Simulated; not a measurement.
# N2 and CO on Al(111), hcp start, 2x2 cell: work function, bands and core levels

Aim: how the adsorbate changes the work function, the valence spectrum and the core levels in N2 and CO on Al(111), hcp start, 2x2 cell.

Main program and level: unnamed code; DFT, PBE, plane-wave PAW, default files, scalar-relativistic.

## Step 1: Starting point

The cell holds 4 atoms: 4 Al. Cell: a = 2.857 Å, b = 2.857 Å, c = 21.997 Å, α = 90.0°, β = 90.0°, γ = 60.0°. It derives from Al. Vacuum lies along c.

## Step 2: The clean face

The clean face is the reference for what the added atoms change.

input.yaml

```yaml
crystal:
  lattice:
    - [2.856711396, 0.0, 0.0]
    - [1.428355698, 2.4739846402, 0.0]
    - [0.0, 0.0, 21.9974852626]
  atoms:
    - { symbol: Al, position: [0.0, 0.0, 0.659051937] }
    - { symbol: Al, position: [0.666666667, 0.666666667, 0.553017312] }
    - { symbol: Al, position: [0.333333333, 0.333333333, 0.446982688] }
    - { symbol: Al, position: [0.0, 0.0, 0.340948063] }
kpoints:
  mp_grid: { grid: [18, 18, 1] }
scf:
  occupations: { method: fermi_dirac, width: 0.05 }
  n_extra_bands: 12
hamiltonian:
  xc: pbe
  pseudopotentials: { kind: paw }
output:
  forces: true
  write_potential: true
  volumetric_format: []
  dos:
    projected: true
    de: 0.05
    e_range: [-30, 12]
    method: { smearing: { sigma: 0.1, scheme: gaussian } }
efield:
  axis: 3
  dipole_correction: true
relax:
  f_tol: 0.03
  max_steps: 50
  constraints: [{ sites: [2, 3] }]
```

Started as:

```sh
> dft run input.yaml --threads 4 --pin off --max-ram 12288MiB --backend cpu --events-out ev --progress --plain --runs-dir out
```

Numbers of over 12 decimals in the logs are rounded to 6 here.

Log:

```text
scf.n_extra_bands = 12 over 6 filled bands (N_el = 12.0): the run solves 18 bands
Engine: dft, aarch64-unknown-linux-gnu
Pseudopotentials: kind: paw
Pseudopotential: Al, paw, valence charge 3, recommended cutoff 420 eV (normal), Al.paw
Functional definition: PBE
  parameter kappa = 0.804
  parameter beta = 0.066725
  exchange = pbe_x(kappa = kappa, mu = beta*pi^2/3)
  correlation = pbe_c(beta = beta)
Crystal: 4 atoms, lattice volume = 155.466 Å³
Basis set: ecut = 420 eV, 3061 PW (Γ), exchange–correlation on 40×40×300 points (8 copies of the dense FFT grid, shifted against one another)
Bands: 18, of which v1, the nominal top of the filled ones, is band 6 counted from 1 (5 counted from 0)
Symmetry: 6 space group operations
k-points: 37 of 324 (time reversal used)
Non-local potential: Al, projectors of the file, l = 0: 2, l = 1: 2, l = 2: 1
PAW form: soft (Blöchl's): semilocal exchange-correlation on the pseudo side does not see the compensation charge
PAW one-centre angular grid: Al, 110 points (default); XC on 64 Gauss nodes
Initial density: superposition of atomic densities (neutral atoms: chi_scale 0, normalization atom), corrected by the library's trained network
Initial wavefunctions: pseudopotential atomic-orbital guess
Functional: x = pbe(κ = 0.804, μ = 0.219515), c = pbe(β = 0.066725)
SCF iter   1: F=—  HF=-2149.258713 eV  |F-HF|=—  |Δ(HF+E_count)|=         —  Δρ=1.41e-3  dr2=3.94e-2  ethr=1.77e-3  p=0.000 e·Å  D=4.05e-14 V/Å  ΔV_dip=-0.00 eV  dr2_dipole=4.36e-8  V_vac-E_F(+/−)=3.98/3.98 eV  ⟨swp⟩=8.9  Hψ=5531  notcnv=0  defer=60
efield: sawtooth ramp at fractional position 0.9500 (placed from the atoms, in the widest stretch of the axis that holds none; the zero of the levels goes with the place), width 0.1000; the density the first Hamiltonian is built on has a dipole p = 0.000 e·Å; the dipole correction subtracts the counter field D = 4.05e-14 V/Å, which shifts the + side's vacuum level by -0.00 eV against the − side's; the planar-averaged density in the ramp window peaks in size at 1.0e-4 e/Å³
preconditioner: auto → LDOS  [metal: Δε(μ)=0.020 eV  Ē_g=9.222 eV  σ=0.050 eV  W_gap=0.10  n_scr=12 (ndim 8)  ℏωp=10.3 eV  f_vac=0.460  D(μ)=2.35/eV (n_scr^D=10)  β→1.0]
SCF iter   2: F=—  HF=-2149.256720 eV  |F-HF|=—  |Δ(HF+E_count)|=   1.99e-3  Δρ=5.84e-4  dr2=1.65e-3  ethr=3.28e-4  p=0.000 e·Å  D=3.69e-7 V/Å  ΔV_dip=-0.00 eV  dr2_dipole=3.10e-8  V_vac-E_F(+/−)=4.06/4.06 eV  ⟨swp⟩=2.3  Hψ=1138  notcnv=0  defer=152
SCF iter   3: F=—  HF=-2149.256719 eV  |F-HF|=—  |Δ(HF+E_count)|=   7.63e-7  Δρ=2.84e-4  dr2=7.99e-4  ethr=1.38e-5  p=-0.000 e·Å  D=-4.83e-7 V/Å  ΔV_dip=0.00 eV  dr2_dipole=4.70e-10  V_vac-E_F(+/−)=4.05/4.05 eV  ⟨swp⟩=2.7  Hψ=806  notcnv=0  defer=154
iter 4 did not close the SCF: its close was put off for the readings that it lacked (scf_convergence_deferred on its scf_iter line)
SCF iter   4: F=-2149.256638 eV  HF=-2149.256644 eV  |F-HF|=6.16e-6  |Δ(HF+E_count)|=   7.53e-5  Δρ=4.38e-5  dr2=1.20e-5  ethr=6.66e-6  p=0.000 e·Å  D=5.13e-8 V/Å  ΔV_dip=-0.00 eV  dr2_dipole=4.01e-11  V_vac-E_F(+/−)=4.05/4.05 eV  ⟨swp⟩=2.0  Hψ=650  notcnv=0  defer=154
iter 5 did not close the SCF: its close was put off for the readings that it lacked (scf_convergence_deferred on its scf_iter line)
SCF iter   5: F=-2149.256645 eV  HF=-2149.256645 eV  |F-HF|=1.73e-7  |Δ(HF+E_count)|=   9.80e-7  Δρ=9.72e-6  dr2=3.26e-7  ethr=1.00e-7  p=0.000 e·Å  D=7.69e-8 V/Å  ΔV_dip=-0.00 eV  dr2_dipole=1.19e-11  V_vac-E_F(+/−)=4.05/4.05 eV  ⟨swp⟩=2.3  Hψ=844  notcnv=0  defer=154
SCF iter   6: F=-2149.256645 eV  HF=-2149.256645 eV  |F-HF|=1.17e-8  |Δ(HF+E_count)|=   2.90e-7  Δρ=2.22e-6  dr2=4.27e-8  ethr=2.71e-9  p=0.000 e·Å  D=3.57e-8 V/Å  ΔV_dip=-0.00 eV  dr2_dipole=2.31e-13  V_vac-E_F(+/−)=4.05/4.05 eV  ⟨swp⟩=13.1  Hψ=4827  notcnv=0
SCF 1 converged in 6 iterations: F = -2149.256645 eV  dr2 = 4.27e-8
  greatest PAW one-centre occupation: 0.464 electrons in one spin orbital (limit 2), on the Al atom at site 3 (counted from 0), in its partial waves of l = 0
relax step   1: F+E_penalty+E_count = -2149.25664547 eV  Δ(F+E_penalty+E_count) = +0.000e0 eV  max|allowed force component| = 1.258e-1 eV/Å  Δτ_max = 0.0000 Å  (6 SCF iters, dr2 threshold 2.25e-5 eV, accepted)
Initial density: handed on by an earlier stage of this run
Initial wavefunctions: those handed on with the density
iter 1 solved again at ethr=1.70e-4 eV; its pass at ethr=3.10e-3 eV (dr2=2.04e-2 eV) is discarded
SCF iter   1: F=—  HF=-2149.260152 eV  |F-HF|=—  |Δ(HF+E_count)|=         —  Δρ=9.79e-4  dr2=2.04e-2  ethr=1.70e-4  p=0.000 e·Å  D=3.54e-8 V/Å  ΔV_dip=-0.00 eV  dr2_dipole=3.78e-3  V_vac-E_F(+/−)=4.04/4.04 eV  ⟨swp⟩=1.9  Hψ=2783  notcnv=0  defer=170
efield: sawtooth ramp at fractional position 0.9500 (handed on by an earlier solve), width 0.1000; the density the first Hamiltonian is built on has a dipole p = 0.000 e·Å; the dipole correction subtracts the counter field D = 3.54e-8 V/Å, which shifts the + side's vacuum level by -0.00 eV against the − side's; the planar-averaged density in the ramp window peaks in size at 3.2e-6 e/Å³
preconditioner: auto → LDOS  [metal: Δε(μ)=0.019 eV  Ē_g=9.219 eV  σ=0.050 eV  W_gap=0.10  n_scr=12 (ndim 8)  ℏωp=10.3 eV  f_vac=0.459  D(μ)=2.31/eV (n_scr^D=10)  β→1.0]
SCF iter   2: F=—  HF=-2149.258723 eV  |F-HF|=—  |Δ(HF+E_count)|=   1.43e-3  Δρ=5.60e-4  dr2=2.00e-3  ethr=1.70e-4  p=-0.000 e·Å  D=-6.16e-5 V/Å  ΔV_dip=0.00 eV  dr2_dipole=4.09e-4  V_vac-E_F(+/−)=4.03/4.03 eV  ⟨swp⟩=2.0  Hψ=657  notcnv=0  defer=170
SCF iter   3: F=—  HF=-2149.258476 eV  |F-HF|=—  |Δ(HF+E_count)|=   2.47e-4  Δρ=2.33e-4  dr2=6.11e-4  ethr=1.67e-5  p=0.000 e·Å  D=1.44e-4 V/Å  ΔV_dip=-0.00 eV  dr2_dipole=5.71e-5  V_vac-E_F(+/−)=4.03/4.03 eV  ⟨swp⟩=2.2  Hψ=835  notcnv=0  defer=170
SCF iter   4: F=—  HF=-2149.258431 eV  |F-HF|=—  |Δ(HF+E_count)|=   4.47e-5  Δρ=2.18e-5  dr2=2.16e-6  ethr=5.09e-6  p=0.000 e·Å  D=1.96e-4 V/Å  ΔV_dip=-0.00 eV  dr2_dipole=7.74e-7  V_vac-E_F(+/−)=4.02/4.03 eV  ⟨swp⟩=1.7  Hψ=652  notcnv=0  defer=170
SCF iter   5: F=-2149.258434 eV  HF=-2149.258434 eV  |F-HF|=2.43e-7  |Δ(HF+E_count)|=   3.20e-6  Δρ=8.48e-6  dr2=4.65e-7  ethr=8.25e-9  p=0.000 e·Å  D=2.20e-4 V/Å  ΔV_dip=-0.00 eV  dr2_dipole=3.25e-9  V_vac-E_F(+/−)=4.02/4.03 eV  ⟨swp⟩=16.1  Hψ=4941  notcnv=0
SCF 2 converged in 5 iterations: F = -2149.258434 eV  dr2 = 4.65e-7
  greatest PAW one-centre occupation: 0.464 electrons in one spin orbital (limit 2), on the Al atom at site 0 (counted from 0), in its partial waves of l = 0
relax step   2: F+E_penalty+E_count = -2149.25843415 eV  Δ(F+E_penalty+E_count) = -1.789e-3 eV  max|allowed force component| = 3.864e-2 eV/Å  Δτ_max = 0.0430 Å  (5 SCF iters, dr2 threshold 9.90e-7 eV, accepted)
SCF iter   1: F=—  HF=-2149.258630 eV  |F-HF|=—  |Δ(HF+E_count)|=         —  Δρ=1.96e-4  dr2=6.71e-4  ethr=3.98e-5  p=0.000 e·Å  D=2.20e-4 V/Å  ΔV_dip=-0.00 eV  dr2_dipole=1.14e-4  V_vac-E_F(+/−)=4.03/4.03 eV  ⟨swp⟩=2.6  Hψ=1719  notcnv=0  defer=166
efield: sawtooth ramp at fractional position 0.9500 (handed on by an earlier solve), width 0.1000; the density the first Hamiltonian is built on has a dipole p = 0.000 e·Å; the dipole correction subtracts the counter field D = 2.20e-4 V/Å, which shifts the + side's vacuum level by -0.00 eV against the − side's; the planar-averaged density in the ramp window peaks in size at 3.0e-6 e/Å³
preconditioner: auto → LDOS  [metal: Δε(μ)=0.036 eV  Ē_g=9.212 eV  σ=0.050 eV  W_gap=0.17  n_scr=12 (ndim 8)  ℏωp=10.3 eV  f_vac=0.460  D(μ)=2.30/eV (n_scr^D=10)  β→1.0]
SCF iter   2: F=—  HF=-2149.258555 eV  |F-HF|=—  |Δ(HF+E_count)|=   7.51e-5  Δρ=1.40e-4  dr2=1.00e-4  ethr=5.59e-6  p=0.000 e·Å  D=2.48e-4 V/Å  ΔV_dip=-0.01 eV  dr2_dipole=1.07e-5  V_vac-E_F(+/−)=4.02/4.03 eV  ⟨swp⟩=1.4  Hψ=1001  notcnv=0  defer=166
SCF iter   3: F=—  HF=-2149.258548 eV  |F-HF|=—  |Δ(HF+E_count)|=   6.99e-6  Δρ=2.71e-5  dr2=1.23e-5  ethr=8.37e-7  p=0.000 e·Å  D=1.56e-4 V/Å  ΔV_dip=-0.00 eV  dr2_dipole=3.28e-6  V_vac-E_F(+/−)=4.02/4.03 eV  ⟨swp⟩=2.5  Hψ=777  notcnv=0  defer=166
SCF iter   4: F=—  HF=-2149.258574 eV  |F-HF|=—  |Δ(HF+E_count)|=   2.55e-5  Δρ=8.01e-6  dr2=1.25e-6  ethr=1.03e-7  p=0.000 e·Å  D=1.22e-4 V/Å  ΔV_dip=-0.00 eV  dr2_dipole=2.57e-7  V_vac-E_F(+/−)=4.02/4.03 eV  ⟨swp⟩=1.5  Hψ=538  notcnv=0  defer=166
SCF iter   5: F=-2149.258574 eV  HF=-2149.258574 eV  |F-HF|=5.18e-9  |Δ(HF+E_count)|=   2.66e-8  Δρ=1.91e-6  dr2=2.39e-8  ethr=8.33e-10  p=0.000 e·Å  D=1.18e-4 V/Å  ΔV_dip=-0.00 eV  dr2_dipole=6.99e-9  V_vac-E_F(+/−)=4.02/4.03 eV  ⟨swp⟩=11.8  Hψ=4067  notcnv=0
SCF 3 converged in 5 iterations: F = -2149.258574 eV  dr2 = 2.39e-8
relax step   3: F+E_penalty+E_count = -2149.25857386 eV  Δ(F+E_penalty+E_count) = -1.397e-4 eV  max|allowed force component| = 3.446e-3 eV/Å  Δτ_max = 0.0055 Å  (5 SCF iters, accepted)
NSCF: frozen V_eff on 37 k-points
the band table was solved once a step of the walk had ended and its energy, with any forces and stress, was formed, with the checks that follow a solve (5972 applications of the Hamiltonian). They found nothing against the state; the energy, forces and stress were not computed again (output.eigenvalues in the input reference)
WARN: The input density's exchange-correlation potential varies sharply where the density is thin. Do not read a vacuum level from v_tot or v_xc, or from such a field of the output density. On a cell that repeats whose density bears no net charge and no dipole along the vacuum's axis use v_es (v_loc + v_h of the components); under efield.dipole_correction with no amplitude use v_es + v_field, which holds any external [...]
SCF converged after 5 iterations
Free energy (F): -2149.258574 eV
Harris-Foulkes:  -2149.258574 eV  (|F-HF|=5.18e-9)
Internal energy: -2149.240118 eV  (E = F + TS)
E sigma→0 (E₀):  -2149.249346 eV
Entropy (-TS):   -0.018456 eV (-4.614 meV/atom)
Fermi energy:    1.109540 eV
Dipole field:    D = -0.000010 V/Å  (p = -0.000008 e·Å, saw-weighted, corrected)
Work function:   Φ+ = 4.0248 eV   Φ− = 4.0246 eV
Levels:          The Fermi level and band energies are counted from a zero that moves with the ramp; work functions are not
--- Per-component energies (eV) ---
  E_band       = -36.810086
  E_kinetic    = 87.737833
  E_local      = -2239.659421  (includes V_loc(G=0)·N_el)
  E_nonlocal   = 41.740702
  E_hartree    = 1100.516776
  E_xc         = -156.907734
  E_vxc        = -113.085475  (∫ρ·V_xc dr)
  E_paw        = -1869.248704  (= ΣΔE_a)
  E_vpaw       = -14.574711  (= ΣTr[D̂ρ^β])
  E_aug_tail   = -0.000009  (compensation charges beyond the density's cutoff)
  E_efield     = 0.000000  (sawtooth field / dipole correction)
  E_vefield    = -0.000002  (∫n·V_field dr)
  E_ewald      = 886.580439
  E_smearing   = -0.018456  (= −TS)
  E_closure    = -0.000000  (closes the sum)
  Σ components = -2149.258574   (vs F -2149.258574, Δ=0.00e0)
--- Forces (eV/Å), atoms counted from 1 ---
  atom   1  Al     0.00000000    -0.00000000     0.00344603
  atom   2  Al    -0.00000000    -0.00000000    -0.00254948
  atom   3  Al     0.00000000     0.00000000     0.02729552
  atom   4  Al     0.00000000     0.00000000    -0.02816870
  max |Σ_I F_I| component: 2.34e-5 eV/Å
--- Band table (eV; the first three rows and the last of 37) ---
  k-point 0: bands = [... 2 lower, -7.0033, -4.7404, -2.2777, 0.6417, 3.2028, 4.6949, 5.0658, 6.6550, ... 8 higher]
  k-point 1: bands = [... 2 lower, -6.9298, -4.6670, -2.2078, 0.7114, 3.2724, 4.7676, 5.1396, 6.7259, ... 8 higher]
  k-point 2: bands = [... 2 lower, -6.7096, -4.4473, -1.9983, 0.9193, 3.4787, 4.9838, 5.3596, 6.9304, ... 8 higher]
  k-point 36: bands = [... 2 lower, -1.8675, -0.9567, -0.9490, -0.8224, 0.4838, 0.4847, 1.5028, 3.0262, ... 8 higher]
--- Relaxed structure (3 steps of the walk, 3 accepted, 0 SCFs on fresh bases) ---
  F+E_penalty+E_count = -2149.25857386 eV   max|allowed force component| = 3.446e-3 eV/Å
  atoms:
    - { symbol: Al, position: [-1.1031552395602775e-18, 0, 0.657762] }
    - { symbol: Al, position: [0.666667, 0.666667, 0.551293] }
    - { symbol: Al, position: [0.333333, 0.333333, 0.446983] }
    - { symbol: Al, position: [0.0, 0.0, 0.340948] }
```

It took 7.1 s on 4 threads of Arm Neoverse V1, shared host; peak memory 0.42 GiB.

Step by step:

```tsv
step	energy less that of the first step (eV)	largest force component (eV/Å)
1	0.0000	0.1258
2	-0.0018	0.0386
3	-0.0019	0.0034
```

The run keeps the 6 symmetry operations that it works with, so distortions that break them were not tested.

The atoms that moved most (Å):

```tsv
atom	dx	dy	dz	length
Al2	0.000	0.000	-0.038	0.038
Al1	0.000	0.000	-0.028	0.028
```

The relaxed structure:

```xyz
4
Lattice="2.8567 0.0000 0.0000 1.4284 2.4740 0.0000 0.0000 0.0000 21.9975" Properties=species:S:1:pos:R:3
Al    0.0000    0.0000   14.4691
Al    2.8567    1.6493   12.1271
Al    1.4284    0.8247    9.8325
Al    0.0000    0.0000    7.5000
```

Numbers from this step:

```
free energy                                    : -2149.2586 eV
energy at zero smearing                        : -2149.2493 eV
smearing term TS                               : 0.01846 eV
Fermi energy                                   : 1.110 eV
symmetry operations                            : 6
zero of energy                                 : Fermi level
share of occupied states in no projected shell : 0.0161 of the occupied states in the window
DOS at the Fermi level                         : 2.296 states/eV/cell
work function, upper face                      : 4.024 eV
work function, lower face                      : 4.026 eV
```

Maxima picked by a test of local sharpness, so broad peaks and shoulders can be missing; peaks within 0.45 eV of a curve's cut are left out. Valence peaks, by row:

```tsv
photon energy (eV)	binding energy (eV)	height (% of the maximum within 13 eV)	main shell	its share (%)
21.2	7.1	59.62	Al 3s	54.57
21.2	6.05	67.58	Al 3s	54.52
21.2	5.25	85.09	Al 3s	56.4
21.2	4.2	83.2	Al 3s	52.18
21.2	2.85	97.89	Al 3p	57.83
21.2	1.6	97.61	Al 3p	55.54
21.2	0.85	95.98	Al 3s	51.26
21.2	0.25	100	Al 3p	52.07
150	7.1	57.86	Al 3p	54.15
150	6.05	65.74	Al 3p	54.34
150	5.25	82.29	Al 3p	52.58
150	4.2	81.6	Al 3p	56.85
150	2.85	99.67	Al 3p	66.35
150	1.6	98.74	Al 3p	64.23
150	0.85	95	Al 3p	57.73
150	0.3	100	Al 3p	61.43
1487	9.3	44.63	Al 3s	86.9
1487	8.75	45.27	Al 3s	84.62
1487	7.7	61.23	Al 3s	83.9
1487	7.1	64.14	Al 3s	82.53
1487	6	72.68	Al 3s	82.87
1487	5.25	93.48	Al 3s	83.67
1487	4.25	87.35	Al 3s	81.43
1487	2.9	90.73	Al 3s	74.46
1487	1.6	92.96	Al 3s	76.04
1487	0.95	100	Al 3s	81.64
1487	0.25	99.67	Al 3s	78.58
9252	9.3	46.98	Al 3s	97.35
9252	8.75	46.66	Al 3s	96.83
9252	7.7	62.55	Al 3s	96.65
9252	7.1	64.7	Al 3s	96.32
9252	5.25	95.37	Al 3s	96.6
9252	4.25	87.25	Al 3s	96.05
9252	2.9	84.51	Al 3s	94.18
9252	1	100	Al 3s	96.22
9252	0.25	96.86	Al 3s	95.33
```

The planar mean, electrostatic potential oscillates, so the rows of the table below give means over windows of 1 Å about each position, cut where the curve ends. Its maxima inside the range that stand out by 2 % of the span (Å: eV): 8.7: -0.522, 11.0: -0.695, 13.3: -0.506. Its minima: 7.5: -7.29, 9.8: -7.43, 12.2: -7.42, 14.5: -7.28.

From the Fermi level. Planar mean, electrostatic potential against z; means over each step:

z (Å), planar mean, electrostatic potential (eV) and a bar from the least value:
```
        0       4.03 ##############################
        1       4.03 ##############################
        2       4.03 ##############################
        3       4.03 ##############################
        4       4.01 ##############################
        5       3.89 ##############################
        6       2.42 ##########################
        7      -5.03 #####
        8      -5.25 #####
        9      -3.11 ##########
       10      -6.82 
       11      -2.28 #############
       12      -6.91 
       13      -2.86 ###########
       14      -5.44 ####
       15      -4.81 ######
       16       2.53 ##########################
       17       3.89 ##############################
       18       4.01 ##############################
       19       4.02 ##############################
       20       4.02 ##############################
       21       4.02 ##############################
```

The spectra weight each projected shell by its atomic cross section (Dirac–Hartree–Slater) and angular factor, for linear light with the analyser at 54.7° from the polarisation. Broadening, on top of any smearing of the DOS itself: a Gaussian of 0.35 eV and a Lorentzian of 0.1 eV plus 0.03 times the binding energy (full widths), Fermi edge at 300 K. Each atom is damped by exp[−depth/(λ cos θ)], θ = 30° from the normal, λ from the universal curve. Curves are cut 10 eV under the photon energy, above any shell that the free atom's threshold puts out of reach, or at the lower edge of the window: 11.2 eV at 21.2 eV, 12.6 eV at 150 eV, 12.6 eV at 1486.7 eV and 12.6 eV at 9251.7 eV. Dipole terms alone, which is rough above 3 keV; no background, satellites or final-state effects.

Share of each shell in the spectrum's area (%), by photon energy:

```tsv
shell	21.2 eV	150 eV	1486.7 eV	9251.7 eV
Al 3s	52.1	43.1	81.2	96.0
Al 3p	47.9	56.9	18.8	4.0
```

Cross sections used, in Mb an electron:

```tsv
shell	21.2 eV	150 eV	1486.7 eV	9251.7 eV
Al 3s	0.15	0.028	3.5e-4	2.9e-6
Al 3p	0.070	0.018	4.0e-5	5.9e-8
```

At the Fermi level the DOS is 2.30 states/eV a cell, and on the broadened curves Al 3p holds 60 % of the total there.

(Part 1 of 4 ends here.)

[Logs are printed without paths, hosts, clocks, repeated set-up lines and the standing remarks that a program may print on its own settings, such as how far it seeks lower states.]

[Hosts, paths, dates, database ids (printed as entryN), source tags and the programs' standing remarks are cut or masked in the printed files.]

[Maps of the electrostatic potential energy from the program leave out the sawtooth potential of an applied field or a dipole correction, so their vacuum need not be flat; work functions include it.]
